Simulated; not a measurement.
# 3-layer 1T-SnS2 (AA) in a perpendicular field, part 2 of 2

Wanted: the out-of-plane response of the 3-layer 1T-SnS2 (AA). A positive field points along +c.

Plane-wave DFT, PBE-D3(BJ), built-in PAW.

So far. Step 2 (Relaxing the slab): The lattice constant a goes from 3.700 to 3.668 Å.

**3. Atoms held, field 0, start network**

A sawtooth potential applies the field, turning back in the middle of the vacuum. With the dipole correction the typed value is the field outside the slab. The induced dipole is small, so the SCF threshold is tight.

The cell differs from the one that the last finished run ended in (c 53.846 → 32.594 Å).

The input, input.yaml:

```yaml
crystal:
  lattice:
    - [3.667885178, 0.0, 0.0]
    - [-1.833942589, 3.1764817423, 0.0]
    - [0.0, 0.0, 32.5940167784]
  atoms:
    - { symbol: S, position: [0.6666666667, 0.3333333333, 0.2761242979] }
    - { symbol: Sn, position: [0.0, 0.0, 0.3216063997] }
    - { symbol: S, position: [0.3333333333, 0.6666666667, 0.3670144218] }
    - { symbol: S, position: [0.6666666667, 0.3333333333, 0.4546173226] }
    - { symbol: Sn, position: [0.0, 0.0, 0.5] }
    - { symbol: S, position: [0.3333333333, 0.6666666667, 0.5453826774] }
    - { symbol: S, position: [0.6666666667, 0.3333333333, 0.6329855782] }
    - { symbol: Sn, position: [0.0, 0.0, 0.6783936003] }
    - { symbol: S, position: [0.3333333333, 0.6666666667, 0.7238757021] }
kpoints:
  mp_grid: { grid: [18, 18, 1] }
  band_path:
    path: [[0, 0, 0], [0.5, 0, 0], [0.33333333, 0.33333333, 0], [0, 0, 0]]
    npoints: 16
hamiltonian:
  xc: pbe
  dispersion: d3bj
scf:
  occupations: { method: fermi_dirac, width: 0.02585 }
  convergence: { dr2_threshold: 1.0e-10 }
efield:
  axis: 3
  dipole_correction: true
  ramp_position: 0.97
  ramp_width: 0.06
  amplitude: 0
output:
  dos: { projected: true, e_range: [-6, 5] }
  write_potential: true
  write_density: true
  volumetric_format: npy
  elf: true
```

Run with:

```
> dft run input.yaml --threads 4 --pin off --max-ram 8192MiB --backend cpu --events-out ev --progress --plain --runs-dir out
```

Numbers of over 12 decimals in the logs are rounded to 6 here.

The log of the run:

```text
[...]
Crystal: 9 atoms, lattice volume = 379.752 Å³
Basis set: ecut = 420 eV, 7405 PW (Γ)
Bands: 48, of which v1, the nominal top of the filled ones, is band 39 counted from 1 (38 counted from 0)
Symmetry: 6 space group operations
k-points: 37 of 324 (time reversal used)
[...]
SCF iter   1: F=—  HF=-23490.959683 eV  |F-HF|=—  |Δ(HF+E_count)|=         —  Δρ=1.00e-3  dr2=1.11e-2  ethr=1.77e-3  p=0.000 e·Å  D=2.37e-14 V/Å  ΔV_dip=-0.00 eV  dr2_dipole=5.50e-8  V_vac-E_F(+/−)=5.80/5.80 eV  ⟨swp⟩=11.1  Hψ=10071  notcnv=0  defer=8
efield: sawtooth ramp at fractional position 0.9700 (set: `efield.ramp_position`, or a place that a band, a saddle search or an elastic batch's reference lends), width 0.0600; the density the first Hamiltonian is built on has a dipole p = 0.000 e·Å; the dipole correction subtracts the counter field D = 2.37e-14 V/Å, which shifts the + side's vacuum level by -0.00 eV against the − side's; the planar-averaged density in the ramp window peaks in size at 7.0e-6 e/Å³
[...]
SCF iter   2: F=—  HF=-23490.955882 eV  |F-HF|=—  |Δ(HF+E_count)|=   3.80e-3  Δρ=7.17e-4  dr2=9.52e-3  ethr=1.43e-5  p=0.000 e·Å  D=5.53e-5 V/Å  ΔV_dip=-0.00 eV  dr2_dipole=2.60e-7  V_vac-E_F(+/−)=5.94/5.94 eV  ⟨swp⟩=3.6  Hψ=3805  notcnv=0  defer=114
[...]
SCF iter  13: F=-23490.955884 eV  HF=-23490.955884 eV  |F-HF|=2.91e-11  |Δ(HF+E_count)|=  6.18e-11  Δρ=5.53e-8  dr2=2.17e-11  ethr=1.00e-12  p=-0.000 e·Å  D=-6.38e-8 V/Å  ΔV_dip=0.00 eV  dr2_dipole=3.16e-13  V_vac-E_F(+/−)=5.93/5.93 eV  ⟨swp⟩=12.8  Hψ=5736  notcnv=0
SCF 1 converged in 13 iterations: F = -23490.955884 eV  dr2 = 2.17e-11
[...]
NSCF: frozen V_eff on 49 k-points
efield: sawtooth ramp at fractional position 0.9700 (kept from the solve that this one continues, or follows in the run), width 0.0600; the density the first Hamiltonian is built on has a dipole p = -0.000 e·Å; the dipole correction subtracts the counter field D = -6.38e-8 V/Å, which shifts the + side's vacuum level by +0.00 eV against the − side's; the planar-averaged density in the ramp window peaks in size at 3.5e-8 e/Å³
WARN: The output density's exchange-correlation potential varies sharply where the density is thin. Do not read a vacuum level from v_tot or v_xc, or from such a field of the output density. On a cell that repeats whose density bears no net charge and no dipole along the vacuum's axis use v_es (v_loc + v_h of the components); under efield.dipole_correction with no amplitude use v_es + v_field, which holds any externa [...]
SCF converged after 13 iterations
Free energy (F): -23490.955884 eV
[...]
Internal energy: -23490.955884 eV  (E = F + TS)
E sigma→0 (E₀):  -23490.955884 eV
Fermi energy:    1.121401 eV
Dipole field:    D = 0.000000 V/Å  (p = 0.000001 e·Å, saw-weighted, corrected)
Work function:   Φ+ = 5.9264 eV   Φ− = 5.9264 eV
Levels:          The Fermi level and band energies are counted from a zero that moves with the ramp; work functions are not
[...]
--- Band table (eV; the first three rows and the last of 37) ---
  k-point 0: bands = [... 35 lower, 0.1612, 0.1714, 0.2005, 0.2005, 2.4072, 2.8572, 3.3021, 4.0713, ... 5 higher]
  k-point 1: bands = [... 35 lower, 0.1242, 0.2024, 0.2359, 0.2455, 2.6149, 2.9804, 3.3383, 4.2637, ... 5 higher]
  k-point 2: bands = [... 35 lower, 0.1560, 0.2467, 0.2860, 0.3022, 3.0045, 3.1787, 3.3483, 4.6613, ... 5 higher]
  k-point 36: bands = [... 35 lower, -0.3906, -0.3906, 0.0022, 0.0022, 2.5055, 2.9007, 3.2900, 5.9271, ... 5 higher]
```

The job ended after 42 s (4 threads of Arm Neoverse V2, shared host; peak memory 1.2 GiB).

This step gave:

```
gap on the k-mesh                  : 1.468 eV
dipole along the normal            : 1.02e-6 e·Å
gap along the path                 : 1.461 eV
smallest direct gap along the path : 1.713 eV
ionisation energy, upper face      : 6.673 eV
electron affinity, upper face      : 5.212 eV
gap, the smaller of path and mesh  : 1.461 eV
```

Running mean over a fixed 2.8 Å (it still follows the layers) of the planar mean; the ramp of the sawtooth is left out. Electron's electrostatic potential energy less the Fermi level against z:

| z (Å) | electron's electrostatic potential energy less the Fermi level (eV) |
| --- | --- |
| 4 | 5.93 |
| 5 | 5.93 |
| 6 | 5.90 |
| 7 | 5.26 |
| 8 | 1.67 |
| 9 | -1.98 |
| 10 | -4.15 |
| 11 | -4.13 |
| 12 | -1.96 |
| 13 | 0.681 |
| 14 | 0.292 |
| 15 | -2.49 |
| 16 | -4.30 |
| 17 | -3.88 |
| 18 | -1.45 |
| 19 | 0.846 |
| 20 | -0.188 |
| 21 | -2.93 |
| 22 | -4.34 |
| 23 | -3.46 |
| 24 | -0.698 |
| 25 | 3.34 |
| 26 | 5.74 |
| 27 | 5.92 |
| 28 | 5.93 |
| 29 | 5.93 |

The density of states has structure finer than the step of the table below, so its rows give means over 0.2 eV, whole bins alone (the curve runs from -6 to 2.71 eV). Peaks (eV: height): -2.91: 11.0, -1.81: 11.3, -1.62: 13.5, -1.51: 15.7, -1.42: 21.4, -1.12: 17.7, -1.04: 23.2.

The density of states by energy, zero at the Fermi level of the run, which the smearing sets inside the gap; means over each step:

| energy (eV) | density of states (states/eV a cell) |
| --- | --- |
| -5.8 | 1.63 |
| -5.6 | 0.647 |
| -5.4 | 0.806 |
| -5.2 | 1.89 |
| -5.0 | 3.93 |
| -4.8 | 5.50 |
| -4.6 | 5.06 |
| -4.4 | 3.48 |
| -4.2 | 3.65 |
| -4.0 | 4.38 |
| -3.8 | 4.90 |
| -3.6 | 5.38 |
| -3.4 | 6.87 |
| -3.2 | 7.95 |
| -3.0 | 8.13 |
| -2.8 | 6.08 |
| -2.6 | 6.21 |
| -2.4 | 4.32 |
| -2.2 | 4.84 |
| -2.0 | 5.29 |
| -1.8 | 8.20 |
| -1.6 | 9.20 |
| -1.4 | 12.8 |
| -1.2 | 13.0 |
| -1.0 | 15.1 |
| -0.8 | 4.45 |
| -0.6 | 0 |
| -0.4 | 0 |
| -0.2 | 0 |
| 0.0 | 0 |
| 0.2 | 0 |
| 0.4 | 0 |
| 0.6 | 0 |
| 0.8 | 1.18 |
| 1.0 | 2.24 |
| 1.2 | 2.89 |
| 1.4 | 4.64 |
| 1.6 | 4.52 |
| 1.8 | 5.83 |
| 2.0 | 6.08 |
| 2.2 | 2.84 |
| 2.4 | 0 |

Projected DOS per atom over height of the atomic layer and energy from the Fermi level. Layers: S Sn S S Sn S S Sn S from below.

Ten even steps from '_' (0.00 states/eV) to '@' (2.29 states/eV), each cell a mean:
```
__________________
..::....::....::..
::--::..::..::--::
..::....::....::..
__..__________..__
__________________
__________________
__________________
______..__..______
@@__@@@@__@@@@__@@
%%__%%++__++%%__%%
++__--==__==--__++
--__::--__--::__--
--..----..----..--
==::==--::--==::==
--::----::----::--
::..::::..::::..::
....::::..::::....
::::::::::::::::::
..................
__________________
__________________
```
Columns: height of the atomic layer (Å) from 9 to 23.6 (not evenly spaced); rows upwards: energy from the Fermi level (eV) from -5.96 to 2.68.

The electronic bands at the labelled points (eV, zero at the Fermi level of the run, which the smearing sets inside the gap):

| point | band 36 | band 37 | band 38 | band 39 | band 40 | band 41 | band 42 | band 43 |
| --- | --- | --- | --- | --- | --- | --- | --- | --- |
| Γ | -0.96 | -0.95 | -0.92 | -0.92 | 1.29 | 1.74 | 2.18 | 2.95 |
| halfway | -1.07 | -0.94 | -0.90 | -0.84 | 1.48 | 1.73 | 1.95 | 3.97 |
| M | -1.34 | -1.29 | -1.13 | -1.00 | 0.72 | 0.73 | 0.93 | 3.79 |
| halfway | -1.54 | -1.43 | -1.21 | -1.07 | 1.39 | 1.49 | 1.58 | 4.61 |
| K | -1.51 | -1.51 | -1.12 | -1.12 | 1.38 | 1.78 | 2.17 | 4.81 |
| halfway | -1.59 | -1.34 | -0.96 | -0.82 | 1.98 | 2.01 | 2.02 | 4.63 |
| Γ | -0.96 | -0.95 | -0.92 | -0.92 | 1.29 | 1.74 | 2.18 | 2.95 |

Valence density in the ca plane at fractional y = 0.000, with atoms of Sn within 0.2 Å of it. It is the smooth field of the valence electrons, not physical close to the nuclei.

Ten steps, logarithmic in the rise over the least value, from '0' (0 e/Å³) to '9' (14 e/Å³), each cell a mean:
```
00000000000000000000124798621000000012479862
00000000000000000000113565421100000012356542
00000000000000000001122233222110000112223322
00000000000000000012222111222210001222211122
00000000000000000012222111222211001222211122
00000000000000000012222111222211001222211122
00000000000000000011222222222110001122222222
00000000000000000001122444321100000112244432
00000000000000000000124687521000000012368752
00000000000000000000125899631000000012489963
```
Columns run along c (16.0 Å, from fractional 0.05 to 0.54 of the cell), rows up along a (3.7 Å). Atoms in or near the plane, at fractional coordinates: Sn at (0.32, 0.00), Sn at (0.50, 0.00).

Electrostatic potential energy in the ca plane at fractional y = 0.000, with atoms of Sn within 0.2 Å of it. With pseudopotentials it is smooth inside the atoms' cores, unlike the true potential.

Ten even steps from '0' (-17 eV) to '9' (7 eV), each cell a mean:
```
99999999999999999999850799227899999985079922
99999999999999999999862031057899999986203105
99999999999999999998876322578899999887632257
99999999999999999998777767777789998877776777
99999999999999999987677888876789998767788887
99999999999999999987777777777789998777777777
99999999999999999998877545677889999877754567
99999999999999999999874000268899999987400026
99999999999999999999850386037899999985038603
99999999999999999999740899317899999974099931
```
Columns run along c (16.0 Å, from fractional 0.05 to 0.54 of the cell; values clipped at the 3rd and 97th percentile), rows up along a (3.7 Å). Atoms in or near the plane, at fractional coordinates: Sn at (0.32, 0.00), Sn at (0.50, 0.00).

ELF in the ca plane at fractional y = 0.000, with atoms of Sn within 0.2 Å of it. It is the smooth field of the valence electrons, not physical close to the nuclei.

Values, 6 rows by 16 columns, each cell a mean:
```
0.00 0.00 0.00 0.00 0.00 0.00 0.03 0.17 0.16 0.16 0.16 0.02 0.04 0.20 0.12 0.20
0.00 0.00 0.00 0.00 0.00 0.04 0.28 0.49 0.29 0.30 0.48 0.15 0.24 0.48 0.26 0.34
0.00 0.00 0.00 0.00 0.00 0.13 0.59 0.72 0.35 0.36 0.72 0.31 0.45 0.69 0.26 0.46
0.00 0.00 0.00 0.00 0.00 0.10 0.53 0.69 0.34 0.36 0.69 0.28 0.41 0.66 0.27 0.44
0.00 0.00 0.00 0.00 0.00 0.02 0.17 0.36 0.25 0.26 0.35 0.09 0.15 0.36 0.24 0.29
0.00 0.00 0.00 0.00 0.00 0.00 0.02 0.14 0.12 0.13 0.14 0.01 0.02 0.18 0.08 0.17
```
Columns run along c (16.0 Å, from fractional 0.05 to 0.54 of the cell), rows up along a (3.7 Å). Atoms in or near the plane, at fractional coordinates: Sn at (0.32, 0.00), Sn at (0.50, 0.00).

The gap is 1.46 eV, with the valence edge 6.67 eV and the conduction edge 5.21 eV under the upper vacuum level.

**4. Atoms held, field 0.1 V/Å**

input.yaml, as its differences from that of step 3:

```diff
@@ -29,7 +29,6 @@
   dipole_correction: true
-  ramp_position: 0.97
-  ramp_width: 0.06
-  amplitude: 0
+  ramp_position: 0.9616
+  ramp_width: 0.0767
+  amplitude: 0.1
 output:
-  dos: { projected: true, e_range: [-6, 5] }
   write_potential: true
@@ -37,2 +36 @@
   volumetric_format: npy
-  elf: true
```

The log of the run:

```text
[...]
Crystal: 9 atoms, lattice volume = 379.752 Å³
Basis set: ecut = 420 eV, 7405 PW (Γ)
Bands: 48, of which v1, the nominal top of the filled ones, is band 39 counted from 1 (38 counted from 0)
Symmetry: 6 space group operations
k-points: 37 of 324 (time reversal used)
[...]
k-point 0: bands = [... 35 lower, 0.1400, 0.1763, 0.2590, 0.2590, 2.3972, 2.8594, 3.3091, 4.0194, ... 5 higher]
  k-point 1: bands = [... 35 lower, 0.1170, 0.1814, 0.2438, 0.3019, 2.6026, 2.9830, 3.3472, 4.2137, ... 5 higher]
  k-point 2: bands = [... 35 lower, 0.1240, 0.2282, 0.2916, 0.3524, 2.9812, 3.1823, 3.3673, 4.6149, ... 5 higher]
  k-point 36: bands = [... 35 lower, -0.3967, -0.3876, 0.0017, 0.0223, 2.4961, 2.8994, 3.3000, 5.9070, ... 5 higher]
[key lines of the parts left out:]
SCF converged after 15 iterations
Free energy (F): -23490.960613 eV
Fermi energy:    1.107648 eV
Dipole field:    D = 0.045077 V/Å  (p = 0.094600 e·Å, saw-weighted, corrected)
```

The job ended after 43 s (4 threads; peak memory 1.1 GiB; 2.8 min of CPU time).

The dipole is 0.0946 e·Å, and the gap 1.396 eV.

**5. Single point, field -0.1 V/Å**

input.yaml, as its differences from that of step 4:

```diff
@@ -31,3 +31,3 @@
   ramp_width: 0.0767
-  amplitude: 0.1
+  amplitude: -0.1
 output:
```

The log of the run:

```text
[...]
Crystal: 9 atoms, lattice volume = 379.752 Å³
Basis set: ecut = 420 eV, 7405 PW (Γ)
Bands: 48, of which v1, the nominal top of the filled ones, is band 39 counted from 1 (38 counted from 0)
Symmetry: 6 space group operations
k-points: 37 of 324 (time reversal used)
[...]
k-point 0: bands = [... 35 lower, 0.1398, 0.1761, 0.2588, 0.2588, 2.3970, 2.8592, 3.3090, 4.0193, ... 5 higher]
  k-point 1: bands = [... 35 lower, 0.1168, 0.1813, 0.2436, 0.3018, 2.6025, 2.9829, 3.3470, 4.2135, ... 5 higher]
  k-point 2: bands = [... 35 lower, 0.1238, 0.2280, 0.2915, 0.3522, 2.9810, 3.1821, 3.3671, 4.6147, ... 5 higher]
  k-point 36: bands = [... 35 lower, -0.3969, -0.3878, 0.0015, 0.0221, 2.4959, 2.8992, 3.2998, 5.9069, ... 5 higher]
[key lines of the parts left out:]
SCF converged after 15 iterations
Free energy (F): -23490.960613 eV
Fermi energy:    1.107468 eV
Dipole field:    D = -0.045077 V/Å  (p = -0.094600 e·Å, saw-weighted, corrected)
```

Wall time 44 s (4 threads); peak memory 1.1 GiB.

The dipole is -0.0946 e·Å, and the gap 1.396 eV.

**6. Atoms held, field 0.2 V/Å**

input.yaml, as its differences from that of step 5:

```diff
@@ -31,3 +31,3 @@
   ramp_width: 0.0767
-  amplitude: -0.1
+  amplitude: 0.2
 output:
```

The log of the run:

```text
[...]
Crystal: 9 atoms, lattice volume = 379.752 Å³
Basis set: ecut = 420 eV, 7405 PW (Γ)
Bands: 48, of which v1, the nominal top of the filled ones, is band 39 counted from 1 (38 counted from 0)
Symmetry: 6 space group operations
k-points: 37 of 324 (time reversal used)
[...]
k-point 0: bands = [... 35 lower, 0.1355, 0.1906, 0.3410, 0.3410, 2.3686, 2.8646, 3.3295, 3.9357, ... 5 higher]
  k-point 1: bands = [... 35 lower, 0.1748, 0.1835, 0.2699, 0.3830, 2.5683, 2.9892, 3.3725, 4.1300, ... 5 higher]
  k-point 2: bands = [... 35 lower, 0.0531, 0.2196, 0.3078, 0.4308, 2.9250, 3.1870, 3.4159, 4.5341, ... 5 higher]
  k-point 36: bands = [... 35 lower, -0.4056, -0.3872, 0.0196, 0.0594, 2.4690, 2.8960, 3.3281, 5.8721, ... 5 higher]
[key lines of the parts left out:]
SCF converged after 15 iterations
Free energy (F): -23490.974804 eV
Fermi energy:    1.094648 eV
Dipole field:    D = 0.090170 V/Å  (p = 0.189235 e·Å, saw-weighted, corrected)
```

It took 39 s on 4 threads; peak memory 1.1 GiB; 2.6 min of CPU time.

The dipole is 0.189 e·Å, and the gap 1.267 eV.

**7. Atoms held, field 0.3 V/Å**

input.yaml, as its differences from that of step 6:

```diff
@@ -29,5 +29,5 @@
   dipole_correction: true
-  ramp_position: 0.9616
-  ramp_width: 0.0767
-  amplitude: 0.2
+  ramp_position: 0.9594
+  ramp_width: 0.0811
+  amplitude: 0.3
 output:
```

The log of the run:

```text
[...]
Crystal: 9 atoms, lattice volume = 379.752 Å³
Basis set: ecut = 420 eV, 7405 PW (Γ)
Bands: 48, of which v1, the nominal top of the filled ones, is band 39 counted from 1 (38 counted from 0)
Symmetry: 6 space group operations
k-points: 37 of 324 (time reversal used)
[...]
k-point 0: bands = [... 35 lower, 0.1395, 0.2136, 0.4253, 0.4253, 2.3251, 2.8709, 3.3615, 3.8502, ... 5 higher]
  k-point 1: bands = [... 35 lower, 0.1738, 0.2381, 0.3210, 0.4666, 2.5177, 2.9957, 3.4117, 4.0441, ... 5 higher]
  k-point 2: bands = [... 35 lower, -0.0280, 0.2166, 0.3332, 0.5128, 2.8534, 3.1890, 3.4804, 4.4484, ... 5 higher]
  k-point 36: bands = [... 35 lower, -0.4160, -0.3879, 0.0525, 0.1096, 2.4271, 2.8915, 3.3702, 5.8248, ... 5 higher]
[key lines of the parts left out:]
SCF converged after 15 iterations
Free energy (F): -23490.998464 eV
Fermi energy:    1.090319 eV
Dipole field:    D = 0.135320 V/Å  (p = 0.283989 e·Å, saw-weighted, corrected)
```

It took 40 s on 4 threads; peak memory 1.1 GiB; 2.6 min of CPU time.

The dipole is 0.284 e·Å, and the gap 1.106 eV.

**8. Response, atoms held**

This step: plane-wave DFT, PBE-D3(BJ), built-in PAW; response to a field along the normal, atoms held.

The dipoles give the slope, and the difference of two potentials shows where the field is screened.

Numbers from this step:

```
equivalent conductor thickness p/(ε₀AE) : 14.69 Å
distance between the outer atoms        : 14.59 Å
```

The dipole of the cell by applied field:

| applied field (V/Å) | dipole of the cell (e·Å) |
| --- | --- |
| -0.100 | -0.0946 |
| 0.000 | 1.0e-6 |
| 0.100 | 0.0946 |
| 0.200 | 0.189 |
| 0.300 | 0.284 |

Local field over the applied field, running mean. From the potentials at -0.1 and 0.1 V/Å; running mean over 2.8 Å. Local field over applied field against z:

| z (Å) | local field over applied field |
| --- | --- |
| 4.5 | 0.999 |
| 5.0 | 0.997 |
| 5.5 | 0.990 |
| 6.0 | 0.970 |
| 6.5 | 0.920 |
| 7.0 | 0.819 |
| 7.5 | 0.675 |
| 8.0 | 0.512 |
| 8.5 | 0.349 |
| 9.0 | 0.215 |
| 9.5 | 0.124 |
| 10.0 | 0.0745 |
| 10.5 | 0.0576 |
| 11.0 | 0.0702 |
| 11.5 | 0.105 |
| 12.0 | 0.153 |
| 12.5 | 0.204 |
| 13.0 | 0.241 |
| 13.5 | 0.250 |
| 14.0 | 0.227 |
| 14.5 | 0.181 |
| 15.0 | 0.128 |
| 15.5 | 0.0836 |
| 16.0 | 0.0567 |
| 16.5 | 0.0539 |
| 17.0 | 0.0773 |
| 17.5 | 0.118 |
| 18.0 | 0.171 |
| 18.5 | 0.220 |
| 19.0 | 0.248 |
| 19.5 | 0.245 |
| 20.0 | 0.213 |
| 20.5 | 0.163 |
| 21.0 | 0.113 |
| 21.5 | 0.0755 |
| 22.0 | 0.0576 |
| 22.5 | 0.0692 |
| 23.0 | 0.112 |
| 23.5 | 0.194 |
| 24.0 | 0.321 |
| 24.5 | 0.480 |
| 25.0 | 0.645 |
| 25.5 | 0.794 |
| 26.0 | 0.905 |
| 26.5 | 0.964 |
| 27.0 | 0.987 |
| 27.5 | 0.996 |
| 28.0 | 0.999 |

Electrons, planar mean, per unit field. Induced electron density against z:

| z (Å) | induced electron density (e/Å³ per V/Å) |
| --- | --- |
| 4.5 | 2.8e-6 |
| 5.0 | 9.9e-6 |
| 5.5 | 3.3e-5 |
| 6.0 | 1.1e-4 |
| 6.5 | 3.3e-4 |
| 7.0 | 9.0e-4 |
| 7.5 | 0.00214 |
| 8.0 | 0.00351 |
| 8.5 | 0.00244 |
| 9.0 | 0.00110 |
| 9.5 | 2.1e-4 |
| 10.0 | -9.2e-4 |
| 10.5 | -9.8e-6 |
| 11.0 | 9.6e-4 |
| 11.5 | -1.8e-4 |
| 12.0 | -9.4e-4 |
| 12.5 | -0.00163 |
| 13.0 | -0.00149 |
| 13.5 | 4.7e-4 |
| 14.0 | 0.00185 |
| 14.5 | 0.00121 |
| 15.0 | 8.4e-4 |
| 15.5 | -5.3e-4 |
| 16.0 | -5.5e-4 |
| 16.5 | 3.7e-4 |
| 17.0 | 7.3e-4 |
| 17.5 | -7.1e-4 |
| 18.0 | -0.00109 |
| 18.5 | -0.00186 |
| 19.0 | -8.5e-4 |
| 19.5 | 0.00120 |
| 20.0 | 0.00179 |
| 20.5 | 9.9e-4 |
| 21.0 | 4.9e-4 |
| 21.5 | -9.3e-4 |
| 22.0 | -1.8e-4 |
| 22.5 | 7.9e-4 |
| 23.0 | 1.4e-4 |
| 23.5 | -0.00108 |
| 24.0 | -0.00204 |
| 24.5 | -0.00356 |
| 25.0 | -0.00245 |
| 25.5 | -0.00107 |
| 26.0 | -4.0e-4 |
| 26.5 | -1.3e-4 |
| 27.0 | -4.2e-5 |
| 27.5 | -1.2e-5 |
| 28.0 | -3.6e-6 |

The smaller of the gaps on the path and on the k-mesh, counted as 0 under 0.03 eV. Table of gap by applied field:

| applied field (V/Å) | gap (eV) |
| --- | --- |
| -0.100 | 1.40 |
| 0.000 | 1.46 |
| 0.100 | 1.40 |
| 0.200 | 1.27 |
| 0.300 | 1.11 |

By hand: between -0.1 and 0.1 V/Å the dipole changes by 0.1892 e·Å, a slope of 0.9460 e·Å²/V. A perfect conductor of thickness t has p = ε₀AEt, so t = 180.95 × 0.9460 / 11.651 = 14.69 Å (e/ε₀ = 180.95 V·Å, A in Å²).

The induced dipole is that of a conductor 14.69 Å thick.

**9. Results**

```yaml
gap_without_field: 1.46 eV
ionisation_energy_upper_face: 6.67 eV
electron_affinity_upper_face: 5.21 eV
equivalent_conductor_thickness_atoms_held: 14.7 Å
```

**Reading.** The induced dipole equals that of a perfect conductor 14.69 Å thick, while the outer atoms lie 14.59 Å apart; an out-of-plane ε follows only once a thickness t is chosen, by 1 − 1/ε = 14.69 Å / t. The gap goes from 1.46 eV to 1.11 eV at 0.3 V/Å. With the field reversed the gap is 1.40 eV at -0.1 V/Å. Semilocal functionals give gaps that are too small, and excitons are not included. Atoms moved by up to 1.6 Å in the relaxation, so the end structure is to be read from its coordinates and not from the name. Spin-orbit coupling is left out, which matters for the bands of elements this heavy.

[Logs are printed without paths, hosts, clocks, repeated set-up lines and the standing remarks that a program may print on its own settings, such as how far it seeks lower states.]

[Hosts, paths, dates, database ids (printed as entryN), source tags and the programs' standing remarks are cut or masked in the printed files.]

[Maps of the electrostatic potential energy from the program leave out the sawtooth potential of an applied field or a dipole correction, so their vacuum need not be flat; planar profiles and work functions include it.]

[The density of states shown here was stored with 400 of the rows of the run's finer table, so its peaks can read low, often by over a quarter, or be missed, and its means over a window can be off by a tenth or more.]
